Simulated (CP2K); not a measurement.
**Core excitations of guanidine**

Where do the core excitations of guanidine lie (C K and N K edges), and which settings decide that?

Calculated with CP2K 2026.2; linear-response TDDFT with core-valence separation, all-electron GAPW.

This is a report of a sequence of runs, with most program output left out.

**1. Set-up**

Bond lengths: N1–C2 1.342 Å, C2–N3 1.342 Å, C2–N4 1.278 Å, N1–H5 1.012 Å, N1–H6 1.014 Å, N3–H7 1.012 Å, N3–H8 1.016 Å, N4–H9 1.021 Å. Angles: N1–C2–N3 112.7°, N1–C2–N4 125.7°, N3–C2–N4 121.6°, C2–N1–H5 114.7°, C2–N1–H6 112.3°, H5–N1–H6 110.9°, C2–N3–H7 112.5°, C2–N3–H8 109.4°, H7–N3–H8 110.2°, C2–N4–H9 109.7°.

**2. Geometry**

The start structure is a rough guess, built from the bonding pattern.

run.inp reads:

```
&GLOBAL
  PROJECT mol
  RUN_TYPE GEO_OPT
  PRINT_LEVEL LOW
  PREFERRED_DIAG_LIBRARY SCALAPACK
&END GLOBAL
&MOTION
  &GEO_OPT
    OPTIMIZER BFGS
    MAX_ITER 60
    MAX_FORCE 6.0E-4
    MAX_DR 6.0E-3
    RMS_DR 3.0E-3
  &END GEO_OPT
&END MOTION
&FORCE_EVAL
  &DFT
    BASIS_SET_FILE_NAME BASIS_MOLOPT_UZH
    POTENTIAL_FILE_NAME POTENTIAL_UZH
    CHARGE 0
    &MGRID
      CUTOFF 320
      REL_CUTOFF 40
    &END MGRID
    &SCF
      EPS_SCF 1.0E-6
      MAX_SCF 60
    &END SCF
    &XC
      &XC_FUNCTIONAL PBE
      &END XC_FUNCTIONAL
    &END XC
  &END DFT
  &SUBSYS
    &CELL
      ABC 11 11 11
      PERIODIC XYZ
    &END CELL
    &TOPOLOGY
      &CENTER_COORDINATES
      &END CENTER_COORDINATES
    &END TOPOLOGY
    &COORD
      N     0.827000    0.722500   -0.344800
      C    -0.019200   -0.212800    0.112500
      N    -1.306100    0.126300   -0.057800
      N     0.315000   -1.320900    0.653500
      H     1.774900    0.639500   -0.000200
      H     0.473000    1.662600   -0.205600
      H    -1.500300    0.454400   -0.995700
      H    -1.897000   -0.669900    0.165000
      H     1.332900   -1.401800    0.673000
    &END COORD
    &KIND N
      BASIS_SET TZV2P-MOLOPT-PBE-GTH-q5
      POTENTIAL GTH-PBE-q5
    &END KIND
    &KIND C
      BASIS_SET TZV2P-MOLOPT-PBE-GTH-q4
      POTENTIAL GTH-PBE-q4
    &END KIND
    &KIND H
      BASIS_SET TZV2P-MOLOPT-PBE-GTH-q1
      POTENTIAL GTH-PBE-q1
    &END KIND
  &END SUBSYS
&END FORCE_EVAL
```

Run with:

```
$ OMP_NUM_THREADS=2 cp2k.psmp -i run.inp -o run.out
```

The job ended after 1.7 min (2 threads of Arm Neoverse V2, shared host; peak memory 0.72 GiB).

The optimisation converged. Bond lengths (Å): N1–C2 1.400, C2–N3 1.398, C2–N4 1.290, N–H 1.015 to 1.025.

**3. C K edge, PBEh(45%), aug-cc-pVDZ**

One atom of each bonding pattern is excited: C2 (bonded to 3 N).

run.inp reads:

```
&GLOBAL
  PROJECT mol
  RUN_TYPE ENERGY
  PRINT_LEVEL LOW
  PREFERRED_DIAG_LIBRARY SCALAPACK
&END GLOBAL
&FORCE_EVAL
  &DFT
    BASIS_SET_FILE_NAME EMSL_BASIS_SETS
    POTENTIAL_FILE_NAME POTENTIAL
    AUTO_BASIS RI_XAS MEDIUM
    CHARGE 0
    &MGRID
      CUTOFF 300
      REL_CUTOFF 50
      NGRIDS 5
    &END MGRID
    &QS
      METHOD GAPW
    &END QS
    &POISSON
      PERIODIC NONE
      PSOLVER WAVELET
    &END POISSON
    &SCF
      SCF_GUESS ATOMIC
      EPS_SCF 1.0E-07
      MAX_SCF 60
    &END SCF
    &XC
      &XC_FUNCTIONAL
        &HYB_GGA_XC_PBEH
          _BETA 0.45
        &END HYB_GGA_XC_PBEH
      &END XC_FUNCTIONAL
      &HF
        FRACTION 0.45
        &MEMORY
          MAX_MEMORY 3600
        &END MEMORY
      &END HF
    &END XC
    &XAS_TDP
      &DONOR_STATES
        DEFINE_EXCITED BY_INDEX
        ATOM_LIST 2
        STATE_TYPES 1s
        N_SEARCH 4
        LOCALIZE
      &END DONOR_STATES
      TAMM_DANCOFF T
      N_EXCITED 30
      GRID C 150 200
      &KERNEL
        RI_REGION 3
        &XC_FUNCTIONAL
          &HYB_GGA_XC_PBEH
            _BETA 0.45
          &END HYB_GGA_XC_PBEH
        &END XC_FUNCTIONAL
        &EXACT_EXCHANGE
          FRACTION 0.45
        &END EXACT_EXCHANGE
      &END KERNEL
    &END XAS_TDP
    &LOCALIZE
    &END LOCALIZE
  &END DFT
  &SUBSYS
    &CELL
      ABC 12 12 12
      PERIODIC NONE
    &END CELL
    &TOPOLOGY
      &CENTER_COORDINATES
      &END CENTER_COORDINATES
    &END TOPOLOGY
    &COORD
      N     0.865823    0.749901   -0.358663
      C    -0.002746   -0.242540    0.110411
      N    -1.345623    0.095110   -0.080470
      N     0.308355   -1.369340    0.655629
      H     1.830688    0.638832   -0.063921
      H     0.532677    1.704907   -0.245794
      H    -1.550065    0.540695   -0.971921
      H    -1.953120   -0.698810    0.107170
      H     1.314011   -1.418753    0.847559
    &END COORD
    &KIND N
      BASIS_SET aug-cc-pVDZ
      POTENTIAL ALL
    &END KIND
    &KIND C
      BASIS_SET aug-cc-pVDZ
      POTENTIAL ALL
    &END KIND
    &KIND H
      BASIS_SET aug-cc-pVDZ
      POTENTIAL ALL
    &END KIND
  &END SUBSYS
&END FORCE_EVAL
```

Elapsed: 37 s, on 2 threads; peak memory 1.3 GiB; 62 s of CPU time.

137 basis functions. The leading line of an atom is its first one with 35 % of the strongest within 2.5 eV of its lowest line over the strength cut. The first lines with a strength over 0.0015, states within 0.01 eV together:

```csv
atom,energy (eV),states,"strength, one atom"
C2 (bonded to 3 N),283.86,1,0.0750
,287.74,1,0.0057
,288.28,1,0.0036
,288.42,1,0.0029
,288.76,1,0.0077
,289.73,1,0.0038
,289.99,1,0.0055
```

On this uncorrected scale the thresholds (GW2X ionisation energy less its shift, from the run below) lie at C2 288.8 eV; lines above them are discretised continuum.

Broadened with Gaussians of full width 0.5 eV, alike atoms added (oscillator strength per eV; rows of zeros left out):

```csv
E (eV),sum
283.25,0.002
283.50,0.034
283.75,0.123
284.00,0.113
284.25,0.027
284.50,0.002
286.50,0.001
286.75,0.001
287.25,0.002
287.50,0.008
287.75,0.012
288.00,0.009
288.25,0.012
288.50,0.016
288.75,0.017
289.00,0.009
289.25,0.003
289.50,0.005
289.75,0.020
290.00,0.040
290.25,0.033
290.50,0.012
290.75,0.008
291.00,0.006
291.25,0.003
291.50,0.003
291.75,0.006
292.00,0.014
292.25,0.022
292.50,0.029
292.75,0.040
293.00,0.038
293.25,0.014
293.50,0.005
293.75,0.009
294.00,0.010
294.25,0.017
294.50,0.014
294.75,0.004
295.00,0.002
295.25,0.001
295.50,0.005
295.75,0.016
```

**4. GW2X correction, C K edge**

Changed: GW2X switched on. The orbitals of the earlier run with this functional and basis are copied in, so most of the SCF is skipped.

Edit run.inp of step 3 so:

```diff
@@ -25,3 +25,3 @@
     &SCF
-      SCF_GUESS ATOMIC
+      SCF_GUESS RESTART
       EPS_SCF 1.0E-07
@@ -64,2 +64,4 @@
       &END KERNEL
+      &GW2X
+      &END GW2X
     &END XAS_TDP
```

The job ended after 13 s (2 threads; peak memory 1.3 GiB; 22 s of CPU time).

The closing ENERGY line (-204.156 Ha) differs from the SCF total energy (-205.189 Ha); it is printed after the GW2X step and isn't used here.

Against PBEh(45%) in aug-cc-pVDZ, the leading line moves by +6.19 eV, to 290.05 eV.

```csv
atom,GW2X shift (eV),core ionisation energy (eV),leading line (eV),term value (eV)
C2,6.19,294.94,290.05,4.89
```

**5. N K edge, PBEh(45%), aug-cc-pVDZ**

One atom of each bonding pattern is excited: N1 (bonded to C and 2 H) and N4 (bonded to C and H). In this conformer some atoms with the same bonds differ in their surroundings; their lines aren't computed.

Edit run.inp of step 4 so:

```diff
@@ -45,4 +45,4 @@
         DEFINE_EXCITED BY_INDEX
-        ATOM_LIST 2
-        STATE_TYPES 1s
+        ATOM_LIST 1 4
+        STATE_TYPES 1s 1s
         N_SEARCH 4
@@ -52,3 +52,3 @@
       N_EXCITED 30
-      GRID C 150 200
+      GRID N 150 200
       &KERNEL
@@ -64,4 +64,2 @@
       &END KERNEL
-      &GW2X
-      &END GW2X
     &END XAS_TDP
```

The job ended after 15 s (2 threads; peak memory 1.3 GiB; 26 s of CPU time).

137 basis functions. The leading line of an atom is its first one with 35 % of the strongest within 2.5 eV of its lowest line over the strength cut. The first lines with a strength over 0.0015, states within 0.01 eV together:

```csv
atom,energy (eV),states,"strength, one atom"
N1 (bonded to C and 2 H),398.06,1,0.0083
,398.90,1,0.0231
,399.15,1,0.0108
,399.89,1,0.0075
,400.37,1,0.0060
,400.71,1,0.0042
,400.95,1,0.0095
N4 (bonded to C and H),395.64,1,0.0377
,396.97,1,0.0099
,397.99,1,0.0061
,398.32,1,0.0023
,398.89,1,0.0034
,399.31,1,0.0043
,399.87,1,0.0088
```

On this uncorrected scale the thresholds (GW2X ionisation energy less its shift, from the run below) lie at N1 401.0 and N4 399.2 eV; lines above them are discretised continuum.

Broadened with Gaussians of full width 0.5 eV, alike atoms added (oscillator strength per eV; rows of zeros left out):

```csv
E (eV),sum,N1,N4
395.00,0.001,0.000,0.001
395.25,0.014,0.000,0.014
395.50,0.057,0.000,0.057
395.75,0.061,0.000,0.061
396.00,0.017,0.000,0.017
396.25,0.001,0.000,0.001
396.50,0.002,0.000,0.002
396.75,0.011,0.000,0.011
397.00,0.018,0.000,0.018
397.25,0.008,0.000,0.008
397.50,0.002,0.000,0.002
397.75,0.012,0.005,0.006
398.00,0.028,0.015,0.013
398.25,0.020,0.011,0.009
398.50,0.015,0.010,0.005
398.75,0.045,0.038,0.007
399.00,0.066,0.055,0.011
399.25,0.040,0.029,0.011
399.50,0.019,0.009,0.010
399.75,0.029,0.012,0.017
400.00,0.030,0.015,0.015
400.25,0.020,0.014,0.007
400.50,0.024,0.016,0.008
400.75,0.031,0.022,0.009
401.00,0.033,0.025,0.009
401.25,0.025,0.017,0.008
401.50,0.019,0.014,0.005
401.75,0.026,0.022,0.004
402.00,0.035,0.029,0.006
402.25,0.024,0.015,0.010
402.50,0.015,0.005,0.010
402.75,0.019,0.005,0.014
403.00,0.019,0.004,0.015
403.25,0.016,0.006,0.010
403.50,0.022,0.015,0.007
403.75,0.027,0.017,0.010
404.00,0.023,0.009,0.014
404.25,0.019,0.010,0.009
404.50,0.028,0.023,0.005
404.75,0.034,0.029,0.004
405.00,0.020,0.014,0.007
405.25,0.015,0.006,0.008
405.50,0.026,0.005,0.022
405.75,0.033,0.005,0.028
406.00,0.016,0.003,0.013
406.25,0.008,0.003,0.005
406.50,0.012,0.004,0.007
```

**6. GW2X correction, N K edge**

Changed: GW2X switched on. The orbitals of the earlier run with this functional and basis are copied in, so most of the SCF is skipped.

Edit run.inp of step 5 so:

```diff
@@ -64,2 +64,4 @@
       &END KERNEL
+      &GW2X
+      &END GW2X
     &END XAS_TDP
```

Run time: 16 s. Hardware: 2 threads; peak memory 1.3 GiB; 27 s of CPU time.

The closing ENERGY line (-204.156 Ha) differs from the SCF total energy (-205.189 Ha); it is printed after the GW2X step and isn't used here.

Against PBEh(45%) in aug-cc-pVDZ, the leading lines move by +5.58 eV (N1, to 403.64) and +5.11 eV (N4, to 400.75).

```csv
atom,GW2X shift (eV),core ionisation energy (eV),leading line (eV),term value (eV)
N1,5.58,406.55,403.64,2.91
N4,5.12,404.32,400.75,3.57
```

**7. Another functional, C K edge**

Changed: functional from PBEh(45%) to BHandHLYP.

Edit run.inp of step 3 so:

```diff
@@ -31,8 +31,7 @@
       &XC_FUNCTIONAL
-        &HYB_GGA_XC_PBEH
-          _BETA 0.45
-        &END HYB_GGA_XC_PBEH
+        &HYB_GGA_XC_BHANDHLYP
+        &END HYB_GGA_XC_BHANDHLYP
       &END XC_FUNCTIONAL
       &HF
-        FRACTION 0.45
+        FRACTION 0.5
         &MEMORY
@@ -56,8 +55,7 @@
         &XC_FUNCTIONAL
-          &HYB_GGA_XC_PBEH
-            _BETA 0.45
-          &END HYB_GGA_XC_PBEH
+          &HYB_GGA_XC_BHANDHLYP
+          &END HYB_GGA_XC_BHANDHLYP
         &END XC_FUNCTIONAL
         &EXACT_EXCHANGE
-          FRACTION 0.45
+          FRACTION 0.5
         &END EXACT_EXCHANGE
```

Run time: 35 s. Hardware: 2 threads; peak memory 1.3 GiB; 59 s of CPU time.

Against PBEh(45%) in aug-cc-pVDZ, the leading line moves by +1.96 eV, to 285.82 eV; the strength of C2's goes from 0.0750 to 0.0783. The next line of C2 over the strength cut lies 4.00 eV higher, against 3.88.

**8. Another functional, N K edge**

Changed: functional from PBEh(45%) to PBE0.

Edit run.inp of step 5 so:

```diff
@@ -25,3 +25,3 @@
     &SCF
-      SCF_GUESS RESTART
+      SCF_GUESS ATOMIC
       EPS_SCF 1.0E-07
@@ -32,3 +32,2 @@
         &HYB_GGA_XC_PBEH
-          _BETA 0.45
         &END HYB_GGA_XC_PBEH
@@ -36,3 +35,3 @@
       &HF
-        FRACTION 0.45
+        FRACTION 0.25
         &MEMORY
@@ -57,3 +56,2 @@
           &HYB_GGA_XC_PBEH
-            _BETA 0.45
           &END HYB_GGA_XC_PBEH
@@ -61,3 +59,3 @@
         &EXACT_EXCHANGE
-          FRACTION 0.45
+          FRACTION 0.25
         &END EXACT_EXCHANGE
```

Run time: 38 s. Hardware: 2 threads; peak memory 1.3 GiB; 65 s of CPU time.

Against PBEh(45%) in aug-cc-pVDZ, the leading lines move by -7.55 eV (N1, to 390.51) and -6.87 eV (N4, to 388.77); the strength of N1's goes from 0.0083 to 0.0040. The next line of N1 over the strength cut lies 0.74 eV higher, against 0.84.

**9. Another basis, C K edge**

Changed: basis from aug-cc-pVDZ to 6-311G**.

Edit run.inp of step 3 so:

```diff
@@ -89,3 +89,3 @@
     &KIND N
-      BASIS_SET aug-cc-pVDZ
+      BASIS_SET 6-311G**
       POTENTIAL ALL
@@ -93,3 +93,3 @@
     &KIND C
-      BASIS_SET aug-cc-pVDZ
+      BASIS_SET 6-311G**
       POTENTIAL ALL
@@ -97,3 +97,3 @@
     &KIND H
-      BASIS_SET aug-cc-pVDZ
+      BASIS_SET 6-311G**
       POTENTIAL ALL
```

Run time: 25 s. Hardware: 2 threads; peak memory 1.1 GiB; 40 s of CPU time.

Against PBEh(45%) in aug-cc-pVDZ, the leading line moves by -0.07 eV, to 283.79 eV; the strength of C2's goes from 0.0750 to 0.0782. The next line of C2 over the strength cut lies 4.59 eV higher, against 3.88.

```csv
atom,energy (eV),states,"strength, one atom"
C2 (bonded to 3 N),283.79,1,0.0782
,288.38,1,0.0191
,288.52,1,0.0029
,289.07,1,0.0086
```

**10. Another basis, N K edge**

Changed: basis from aug-cc-pVDZ to 6-31G*.

Edit run.inp of step 5 so:

```diff
@@ -25,3 +25,3 @@
     &SCF
-      SCF_GUESS RESTART
+      SCF_GUESS ATOMIC
       EPS_SCF 1.0E-07
@@ -89,3 +89,3 @@
     &KIND N
-      BASIS_SET aug-cc-pVDZ
+      BASIS_SET 6-31G*
       POTENTIAL ALL
@@ -93,3 +93,3 @@
     &KIND C
-      BASIS_SET aug-cc-pVDZ
+      BASIS_SET 6-31G*
       POTENTIAL ALL
@@ -97,3 +97,3 @@
     &KIND H
-      BASIS_SET aug-cc-pVDZ
+      BASIS_SET 6-31G*
       POTENTIAL ALL
```

It took 24 s on 2 threads; peak memory 1 GiB.

Against PBEh(45%) in aug-cc-pVDZ, the leading line moves by +0.01 eV, to 395.65 eV. For N1 the rule picks another line of the list in the two runs, so no shift is given. The next line of N4 over the strength cut lies 2.35 eV higher, against 1.33.

```csv
atom,energy (eV),states,"strength, one atom"
N1 (bonded to C and 2 H),398.86,1,0.0124
,399.34,1,0.0225
,399.71,1,0.0370
,402.27,1,0.0044
N4 (bonded to C and H),395.65,1,0.0385
,398.00,1,0.0257
,400.08,1,0.0077
,400.89,1,0.0067
```

**11. Another input, C K edge**

In this try the input is made faulty on purpose, to show what that does.

Edit run.inp of step 3 so:

```diff
@@ -25,3 +25,3 @@
     &SCF
-      SCF_GUESS ATOMIC
+      SCF_GUESS RESTART
       EPS_SCF 1.0E-07
@@ -51,3 +51,3 @@
       TAMM_DANCOFF T
-      N_EXCITED 30
+      N_EXCITED 2
       GRID C 150 200
```

Elapsed: 12 s, on 2 threads; peak memory 1.3 GiB; 20 s of CPU time.

The input has a fault: far too few excited states. Against PBEh(45%) in aug-cc-pVDZ, the leading lines stay where they were.

```csv
atom,energy (eV),states,"strength, one atom"
C2 (bonded to 3 N),283.86,1,0.0750
```

**12. The C K edge level by level**

```csv
level,exact exchange (%),C2 (eV)
PBEh(45%),45,283.86
BHandHLYP,50,285.82
PBEh(45%) + GW2X,45,290.05
```

Leading lines.

**13. The N K edge level by level**

```csv
level,exact exchange (%),N1 (eV),N4 (eV)
PBE0,25,390.51,388.77
PBEh(45%),45,398.06,395.64
PBEh(45%) + GW2X,45,403.64,400.75
```

Leading lines.

**14. Results**

- C 1s ionisation energy, PBEh(45%) + GW2X: C2 294.94 eV
- N 1s ionisation energy, PBEh(45%) + GW2X: N1 406.55 and N4 404.32 eV
- C K edge, leading lines, PBEh(45%) + GW2X: C2 290.05 eV
- N K edge, leading lines, PBEh(45%) + GW2X: N1 403.64 eV and N4 400.75 eV

What this shows: At the C K edge the leading line of C2 moves from 283.9 eV (PBEh(45%)) to 285.8 eV (BHandHLYP); with GW2X it lies at 290.1 eV (PBEh(45%)). At the N K edge the leading line of N1 moves from 390.5 eV (PBE0) to 398.1 eV (PBEh(45%)); with GW2X it lies at 403.6 eV (PBEh(45%)). At PBEh(45%) + GW2X the leading lines run from N4 (bonded to C and H) to N1 (bonded to C and 2 H) over 2.89 eV. Lines are vertical, at one geometry, with no vibrational structure. GW2X ionisation energies and lines can be off by 1 to 2 eV either way, and a good line position may hide errors that cancel. These values hold no scalar relativity, about 0.1 eV for C 1s. Rydberg lines, and the discretised continuum above threshold, depend on the basis and the box.

[Logs are printed without paths, hosts, clocks, repeated set-up lines and the standing remarks that a program may print on its own settings, such as how far it seeks lower states.]

[Hosts, paths, dates, database ids (printed as entryN), source tags and the programs' standing remarks are cut or masked in the printed files.]
